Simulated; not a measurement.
# Phonon-limited resistivity of Ca (Fm-3m), part 2 of 3

The plan: relax Ca (Fm-3m), check its phonons, and, if the lattice is stable, compute its Eliashberg function and ρ(T).

DFT PBE, scalar-relativistic, plane waves, PAW; PAW set soft_1.

So far. Step 2 (Relaxing cell and atoms): The largest force is now zero by symmetry and the largest stress component 0.014 GPa, small enough for phonons. The relaxed cell has a = 5.524 Å (conventional setting).

## (3) Electron–phonon run: q 2×2×2, k 8×8×8, scattering 12×12×12

Phonons, couplings and the Boltzmann equation in one run.

input.yaml

```yaml
crystal:
  lattice:
    - [0.0, 2.7620523563, 2.7620523563]
    - [2.7620523563, 0.0, 2.7620523563]
    - [2.7620523563, 2.7620523563, 0.0]
  atoms:
    - { symbol: Ca, position: [0.0, 0.0, 0.0] }
kpoints:
  mp_grid: { grid: [8, 8, 8] }
hamiltonian:
  xc: pbe
  pseudopotentials: { kind: paw, paw: { folder: soft_1 } }
scf:
  occupations: { method: methfessel_paxton, width: 0.2 }
output:
  eigenvalues: true
phonons:
  method: dfpt
  qmesh: [2, 2, 2]
  temperatures: { t_max: 1000, t_step: 50 }
  qpath:
    path:
      - [[0.0, 0.0, 0.0], [0.5, 0.0, 0.5], [0.625, 0.25, 0.625]]
      - [[0.375, 0.375, 0.75], [0.0, 0.0, 0.0], [0.5, 0.5, 0.5], [0.5, 0.25, 0.75], [0.5, 0.0, 0.5]]
    npoints: 6
  electrical_resistivity:
    mesh: [12, 12, 12]
    temperatures: [20.0, 50.0, 80.0, 100.0, 150.0, 200.0, 273.0, 300.0, 400.0, 500.0, 600.0, 800.0]
  superconductivity: { mesh: [12, 12, 12] }
```

Launch:

```
$ dft run input.yaml --threads 16 --pin off --max-ram 92160MiB --backend cuda --events-out ev --progress --plain --runs-dir out --max-vram 78GiB
```

Numbers of over 12 decimals in the logs are rounded to 6 here.

The log of the run:

```text
[...]
Crystal: 1 atoms, lattice volume = 42.143 Å³
Basis set: ecut = 420 eV, 869 PW (Γ), exchange–correlation on 54×54×54 points (8 copies of the dense FFT grid, shifted against one another)
Bands: 9, of which v1, the nominal top of the filled ones, is band 5 counted from 1 (4 counted from 0)
Symmetry: 48 space group operations
k-points: 29 of 512
[...]
SCF iter   1: F=—  HF=-1816.858890 eV  |F-HF|=—  |Δ(HF+E_count)|=         —  Δρ=7.06e-3  dr2=1.83e-2  ethr=3.10e-3  ⟨swp⟩=4.6  Hψ=1960  notcnv=0
[...]
SCF iter   2: F=—  HF=-1816.860139 eV  |F-HF|=—  |Δ(HF+E_count)|=   1.25e-3  S|Δr|=    0.00e0  Δρ=4.43e-3  dr2=7.81e-3  ethr=1.83e-4  ⟨swp⟩=1.0  Hψ=494  notcnv=0
[...]
SCF iter   7: F=-1816.862788 eV  HF=-1816.862788 eV  |F-HF|=6.82e-13  |Δ(HF+E_count)|=  1.11e-10  S|Δr|=    0.00e0  Δρ=9.47e-8  dr2=1.21e-12  ethr=1.00e-12  ⟨swp⟩=5.7  Hψ=1150  notcnv=0
SCF 1 converged in 7 iterations: F = -1816.862788 eV  dr2 = 1.21e-12
[...]
NSCF: frozen V_eff on 29 k-points, pencils in batches of 32, up to order 36
[...]
NSCF: frozen V_eff on 29 k-points
[...]
DFPT response loops at q = (0, 0, 0) (fractional): preconditioner auto → Kerker (q_TF=auto, 2.147 Å⁻¹) (partly filled bands, converged f_vac=0.000); β = 1.00, the filter's whole step (`scf.mixing.beta` (0.50) is not read by the response loops under this deck's `scf.mixing.preconditioner`; to damp them name `kerker` or `kerker_dos`, under which they read `scf.mixing.beta`, and type it under 1.00, their step now; both keys bind the ground state too); Anderson in place of MSR1; while a model of the screening serves, it and β = 1 on shorter waves in the place of filter and β
[...]
SCF iter   1: F=—  HF=-1816.858890 eV  |F-HF|=—  |Δ(HF+E_count)|=         —  Δρ=7.06e-3  dr2=1.83e-2  ethr=3.10e-3  ⟨swp⟩=4.6  Hψ=1960  notcnv=0
[...]
SCF iter   7: F=-1816.862788 eV  HF=-1816.862788 eV  |F-HF|=0.00e0  |Δ(HF+E_count)|=  6.09e-11  S|Δr|=    0.00e0  Δρ=9.46e-8  dr2=1.21e-12  ethr=1.00e-12  ⟨swp⟩=3.0  Hψ=668  notcnv=0
SCF 2 converged in 7 iterations: F = -1816.862788 eV  dr2 = 1.21e-12
[...]
SCF converged after 7 iterations
[...]
800.00      2.0570e1              no      2.0570e1      2.0570e1      2.0570e1        2.2899e1          2.2794e1
  mean free path at 20 K (of a tensor a third of its trace): 3653 nm by what each carries, 2762 by the Fermi surface alone
  Hall coefficient in a weak field at 20 K (a third of the trace): -1.857e-10 m³/C (as a tensor it moves by 14.6 % between the two finest meshes); by each state's relaxation time: -3.054e-10 m³/C; by a constant relaxation time: -4.203e-10 m³/C
[...]
the resistivity times a path that all electrons share, by the Fermi surface of the deck's mesh alone (a third of the trace): 1.394e-15 Ω·m²
  not converged in the mesh (λ; λ_tr; the resistivity at 50 K by 41.30 %; the resistivity at 80 K by 44.95 %; the resistivity at 100 K by 45.48 %; the resistivity at 150 K by 46.00 %; the resistivity at 200 K by 46.28 %; the resistivity at 273 K by 46.18 %; the resistivity at 300 K by 45.89 %; the resistivity at 400 K by 44.06 %; the resistivity at 500 K by 41.92 %; the resistivity at 600 K by 39.58 %; the resistivit [...]
  vibrations of 8 cells: unjudged by the run; compare a larger repeat
  the changes of the potential over all sites missed a rigid shift's by 0.00 % (the site terms' by 0.01 %)
  between the force constants' wavevectors the phonons are obtained by Fourier interpolation alone: along a vector of fewer than three repeats the shortest translation of the supercell is 7.812 Å, and under 9.765 Å the phonon self-energy is left out by default: enlarge phonons.supercell (under dfpt, phonons.qmesh)
--- Superconductivity: potentials and phonons of a 2×2×2 supercell ---
           mesh         λ    ħω_log (meV)  μ* declared at (meV)
       12×12×12    0.1402          12.236               14.228
          6×6×6    0.1251          13.189               14.546
          3×3×3    0.1147          14.588               15.471
  λ by the species' shares of the modes' patterns: Ca 0.1402
  with the Fermi level up to 20.6 meV (the hardest mode) off, states and modes as they are: density of states 0.6970 to 0.7396 /eV of one spin and cell, λ 0.1315 to 0.1446
  transition temperature on the deck's mesh (K), isotropic and anisotropic, restricted to the Fermi surface (FSR) and over the full bandwidth (FBW), and the last with the density of states resolved in a narrower window:
        μ*   McMillan   Allen–Dynes      iso. FSR      iso. FBW    aniso. FSR    aniso. FBW  narrow window
      0.08      0.000         0.000    none_found    none_found    none_found    none_found     none_found
      0.10      0.000         0.000    none_found    none_found    none_found    none_found     none_found
      0.12      0.000         0.000    none_found    none_found    none_found    none_found     none_found
      0.13          -             -    none_found    none_found    none_found    none_found     none_found
      0.14          -             -    none_found    none_found    none_found    none_found     none_found
      0.16          -             -    none_found    none_found    none_found    none_found     none_found
      0.20          -             -    none_found    none_found    none_found    none_found     none_found
  none_found: no transition down to 0.1 K
  isotope coefficients −∂ln Tc/∂ln M under μ* = 0.13, the force constants as they are, of the isotropic transitions restricted to the Fermi surface and over the full bandwidth: Ca - and -
  not converged in the mesh (λ): between neighbouring meshes, the two finest first, λ moves by 10.78 % and 8.31 % and the anisotropic transition temperature over the full bandwidth at μ* = 0.13 by nothing (neither mesh has one) and nothing (neither mesh has one); converged means that the two finest part by at most 2.00 % and 5.00 %
  vibrations of 8 cells: unjudged by the run; compare a larger repeat
[...]
```

Run time: 6.8 s. Hardware: 1 × NVIDIA GB200 with 16 threads of Arm Neoverse V2, shared host; peak memory 1.4 GiB.

Numbers from this step:

* zero point energy: 0.02072 eV/cell
* share of imaginary modes in the plain interpolation between solved wavevectors: 0
* highest frequency, solved or plainly interpolated: 166.0 cm⁻¹
* Debye temperature (second moment): 214 K
* resistivity at 300 K: 8.407 μΩ cm
* coupling constant λ: 0.1402
* density of states at the Fermi level: 0.7303 states/eV a spin and cell
* log mean phonon energy ħω_log: 12.24 meV
* transport coupling constant λ_tr: 0.1308, 0.1308, 0.1308 (xx, yy, zz)
* Drude plasma energy: 4.06, 4.06, 4.06 eV (xx, yy, zz)
* resistivity times mean free path: 13.94, 13.94, 13.94 × 10⁻¹⁶ Ω m² (xx, yy, zz)
* second-moment phonon energy ħω₂: 14.23 meV
* coupling λ by branch: 0.03, 0.022, 0.0883 (branches by rank of frequency)

Eliashberg function α²F against phonon energy; read off at these points:

| phonon energy (meV) | α²F | α²F tr |
| --- | --- | --- |
| 1.00 | 0 | 0 |
| 1.50 | 1.8e-4 | 1.8e-4 |
| 2.00 | 5.9e-4 | 4.9e-4 |
| 2.50 | 0.00154 | 0.00133 |
| 3.00 | 0.00369 | 0.00351 |
| 3.50 | 0.00523 | 0.00559 |
| 4.00 | 0.00669 | 0.00790 |
| 4.50 | 0.00829 | 0.0108 |
| 5.00 | 0.0111 | 0.0152 |
| 5.50 | 0.0129 | 0.0181 |
| 6.00 | 0.0144 | 0.0206 |
| 6.50 | 0.0158 | 0.0228 |
| 7.00 | 0.0171 | 0.0250 |
| 7.50 | 0.0186 | 0.0271 |
| 8.00 | 0.0205 | 0.0288 |
| 8.50 | 0.0226 | 0.0298 |
| 9.00 | 0.0251 | 0.0313 |
| 9.50 | 0.0278 | 0.0331 |
| 10.00 | 0.0316 | 0.0360 |
| 10.50 | 0.0341 | 0.0377 |
| 11.00 | 0.0364 | 0.0394 |
| 11.50 | 0.0414 | 0.0427 |
| 12.00 | 0.0455 | 0.0452 |
| 12.50 | 0.0492 | 0.0475 |
| 13.00 | 0.0514 | 0.0480 |
| 13.50 | 0.0538 | 0.0488 |
| 14.00 | 0.0609 | 0.0532 |
| 14.50 | 0.0669 | 0.0574 |
| 15.00 | 0.0726 | 0.0616 |
| 15.50 | 0.0678 | 0.0526 |
| 16.00 | 0.0848 | 0.0626 |
| 16.50 | 0.105 | 0.0762 |
| 17.00 | 0.128 | 0.0879 |
| 17.50 | 0.155 | 0.106 |
| 18.00 | 0.221 | 0.155 |
| 18.41 | 0.366 | 0.267 |
| 18.50 | 0.326 | 0.240 |
| 19.00 | 0.0404 | 0.0332 |
| 19.50 | 0.0255 | 0.0211 |
| 20.00 | 0.0161 | 0.0128 |
| 20.50 | 0.00121 | 7.8e-4 |

By its own test the run is not converged in the mesh. λ = 0.140 and 8.41 μΩ cm at 300 K. The run's own test puts 46 % between its two finest meshes on the component of the resistivity at 300 K that moves most, so it is not converged. By the run's own test λ moves by 11 % between its two finest scattering meshes.

## (4) Coupling and resistivity: q 3×3×3, k 9×9×9, scattering 12×12×12

The next rung changes the q mesh, which sets the reach of the force constants and couplings; the k mesh of the density and its response; the phonon self-energy between the q points, now taken in.

input.yaml, as its differences from that of step 3:

```diff
@@ -8,3 +8,3 @@
 kpoints:
-  mp_grid: { grid: [8, 8, 8] }
+  mp_grid: { grid: [9, 9, 9] }
 hamiltonian:
@@ -18,3 +18,3 @@
   method: dfpt
-  qmesh: [2, 2, 2]
+  qmesh: [3, 3, 3]
   temperatures: { t_max: 1000, t_step: 50 }
```

The log of the run:

```text
[...]
Crystal: 1 atoms, lattice volume = 42.143 Å³
Basis set: ecut = 420 eV, 869 PW (Γ), exchange–correlation on 54×54×54 points (8 copies of the dense FFT grid, shifted against one another)
Bands: 9, of which v1, the nominal top of the filled ones, is band 5 counted from 1 (4 counted from 0)
Symmetry: 48 space group operations
k-points: 35 of 729
[...]
0.13          -             -    none_found    none_found    none_found    none_found     none_found
      0.14          -             -    none_found    none_found    none_found    none_found     none_found
      0.16          -             -    none_found    none_found    none_found    none_found     none_found
      0.20          -             -    none_found    none_found    none_found    none_found     none_found
  none_found: no transition down to 0.1 K
[...]
vibrations of 27 cells: unjudged by the run; compare a larger repeat
[...]
[key lines of the parts left out:]
SCF converged after 7 iterations
```

Wall time 9.3 s (1 × NVIDIA GB200 with 16 threads); peak memory 1.8 GiB.

This step gave:

- zero point energy: 0.02080 eV/cell
- highest frequency, solved or plainly interpolated: 170.9 cm⁻¹
- Debye temperature (second moment): 216 K
- resistivity at 300 K: 8.393 μΩ cm
- coupling constant λ: 0.1349
- density of states at the Fermi level: 0.7314 states/eV a spin and cell
- log mean phonon energy ħω_log: 12.13 meV
- transport coupling constant λ_tr: 0.1305, 0.1305, 0.1305 (xx, yy, zz)
- Drude plasma energy: 4.055, 4.055, 4.055 eV (xx, yy, zz)
- resistivity times mean free path: 13.95, 13.95, 13.95 × 10⁻¹⁶ Ω m² (xx, yy, zz)
- second-moment phonon energy ħω₂: 14.29 meV
- coupling λ by branch: 0.039, 0.0231, 0.0728 (branches by rank of frequency)

By its own test the run is not converged in the mesh. λ = 0.135 and 8.39 μΩ cm at 300 K, against 0.140 and 8.41 in the run with q 2×2×2, k 8×8×8, scattering 12×12×12 (-3.8 % and -0.2 %). By the run's own test λ moves by 11 % between its two finest scattering meshes.

## (5) Coupling and resistivity: q 4×4×4, k 12×12×12, scattering 16×16×16

The next rung changes the q mesh, which sets the reach of the force constants and couplings; the k mesh of the density and its response; the scattering mesh, which samples the Fermi surface.

input.yaml, the sections that differ from step 4:

```yaml
kpoints:
  mp_grid: { grid: [12, 12, 12] }
phonons:
  method: dfpt
  qmesh: [4, 4, 4]
  temperatures: { t_max: 1000, t_step: 50 }
  qpath:
    path:
      - [[0.0, 0.0, 0.0], [0.5, 0.0, 0.5], [0.625, 0.25, 0.625]]
      - [[0.375, 0.375, 0.75], [0.0, 0.0, 0.0], [0.5, 0.5, 0.5], [0.5, 0.25, 0.75], [0.5, 0.0, 0.5]]
    npoints: 6
  electrical_resistivity:
    mesh: [16, 16, 16]
    temperatures: [20.0, 50.0, 80.0, 100.0, 150.0, 200.0, 273.0, 300.0, 400.0, 500.0, 600.0, 800.0]
  superconductivity: { mesh: [16, 16, 16] }
# crystal, hamiltonian, scf, output: as in step 4
```

The log of the run:

```text
[...]
Crystal: 1 atoms, lattice volume = 42.143 Å³
Basis set: ecut = 420 eV, 869 PW (Γ), exchange–correlation on 54×54×54 points (8 copies of the dense FFT grid, shifted against one another)
Bands: 9, of which v1, the nominal top of the filled ones, is band 5 counted from 1 (4 counted from 0)
Symmetry: 48 space group operations
k-points: 72 of 1728
[...]
0.13          -             -    none_found    none_found    none_found    none_found     none_found
      0.14          -             -    none_found    none_found    none_found    none_found     none_found
      0.16          -             -    none_found    none_found    none_found    none_found     none_found
      0.20          -             -    none_found    none_found    none_found    none_found     none_found
  none_found: no transition down to 0.1 K
[...]
vibrations of 64 cells: unjudged by the run; compare a larger repeat
[...]
[key lines of the parts left out:]
SCF converged after 7 iterations
```

It took 17 s on 1 × NVIDIA GB200 with 16 threads; peak memory 2.8 GiB.

Numbers from this step:

* zero point energy: 0.02074 eV/cell
* highest frequency, solved or plainly interpolated: 164.9 cm⁻¹
* Debye temperature (second moment): 215 K
* resistivity at 300 K: 8.245 μΩ cm
* coupling constant λ: 0.1252
* density of states at the Fermi level: 0.6873 states/eV a spin and cell
* log mean phonon energy ħω_log: 11.42 meV
* transport coupling constant λ_tr: 0.124, 0.124, 0.124 (xx, yy, zz)
* Drude plasma energy: 4.102, 4.102, 4.102 eV (xx, yy, zz)
* resistivity times mean free path: 13.78, 13.78, 13.78 × 10⁻¹⁶ Ω m² (xx, yy, zz)
* second-moment phonon energy ħω₂: 13.91 meV
* coupling λ by branch: 0.0382, 0.022, 0.065 (branches by rank of frequency)

By its own test the run is not converged in the mesh. λ = 0.125 and 8.24 μΩ cm at 300 K, against 0.135 and 8.39 in the run with q 3×3×3, k 9×9×9, scattering 12×12×12 (-7.2 % and -1.8 %). By the run's own test λ moves by 21 % between its two finest scattering meshes.

## (6) Electron–phonon run: q 4×4×4, k 16×16×16, scattering 24×24×24

The next rung changes the k mesh of the density and its response; the scattering mesh, which samples the Fermi surface.

input.yaml, as its differences from that of step 5:

```diff
@@ -8,3 +8,3 @@
 kpoints:
-  mp_grid: { grid: [12, 12, 12] }
+  mp_grid: { grid: [16, 16, 16] }
 hamiltonian:
@@ -26,4 +26,4 @@
   electrical_resistivity:
-    mesh: [16, 16, 16]
+    mesh: [24, 24, 24]
     temperatures: [20.0, 50.0, 80.0, 100.0, 150.0, 200.0, 273.0, 300.0, 400.0, 500.0, 600.0, 800.0]
-  superconductivity: { mesh: [16, 16, 16] }
+  superconductivity: { mesh: [24, 24, 24] }
```

The log of the run:

```text
[...]
Crystal: 1 atoms, lattice volume = 42.143 Å³
Basis set: ecut = 420 eV, 869 PW (Γ), exchange–correlation on 54×54×54 points (8 copies of the dense FFT grid, shifted against one another)
Bands: 9, of which v1, the nominal top of the filled ones, is band 5 counted from 1 (4 counted from 0)
Symmetry: 48 space group operations
k-points: 145 of 4096
[...]
0.13      0.000         0.000    none_found    none_found    none_found    none_found     none_found
      0.14          -             -    none_found    none_found    none_found    none_found     none_found
      0.16          -             -    none_found    none_found    none_found    none_found     none_found
      0.20          -             -    none_found    none_found    none_found    none_found     none_found
  none_found: no transition down to 0.1 K
[...]
vibrations of 64 cells: unjudged by the run; compare a larger repeat
[...]
[key lines of the parts left out:]
SCF converged after 7 iterations
```

It took 27 s on 1 × NVIDIA GB200 with 16 threads; peak memory 2.8 GiB; 3.8 min of CPU time.

This step gave:

```
zero point energy                                 : 0.02075 eV/cell
highest frequency, solved or plainly interpolated : 165 cm⁻¹
resistivity at 300 K                              : 8.601 μΩ cm
coupling constant λ                               : 0.144
density of states at the Fermi level              : 0.7922 states/eV a spin and cell
log mean phonon energy ħω_log                     : 11.79 meV
transport coupling constant λ_tr                  : 0.1399, 0.1399, 0.1399 (xx, yy, zz)
Drude plasma energy                               : 4.211, 4.211, 4.211 eV (xx, yy, zz)
resistivity times mean free path                  : 12.6, 12.6, 12.6 × 10⁻¹⁶ Ω m² (xx, yy, zz)
second-moment phonon energy ħω₂                   : 14.17 meV
coupling λ by branch                              : 0.0395, 0.0232, 0.0814 (branches by rank of frequency)
```

By its own test the run is not converged in the mesh. λ = 0.144 and 8.60 μΩ cm at 300 K, against 0.125 and 8.24 in the run with q 4×4×4, k 12×12×12, scattering 16×16×16 (+15.0 % and +4.3 %).

(Continued in part 3 of 3.)

[Logs are printed without paths, hosts, clocks, repeated set-up lines and the standing remarks that a program may print on its own settings, such as how far it seeks lower states.]

[Hosts, paths, dates, database ids (printed as entryN), source tags and the programs' standing remarks are cut or masked in the printed files.]
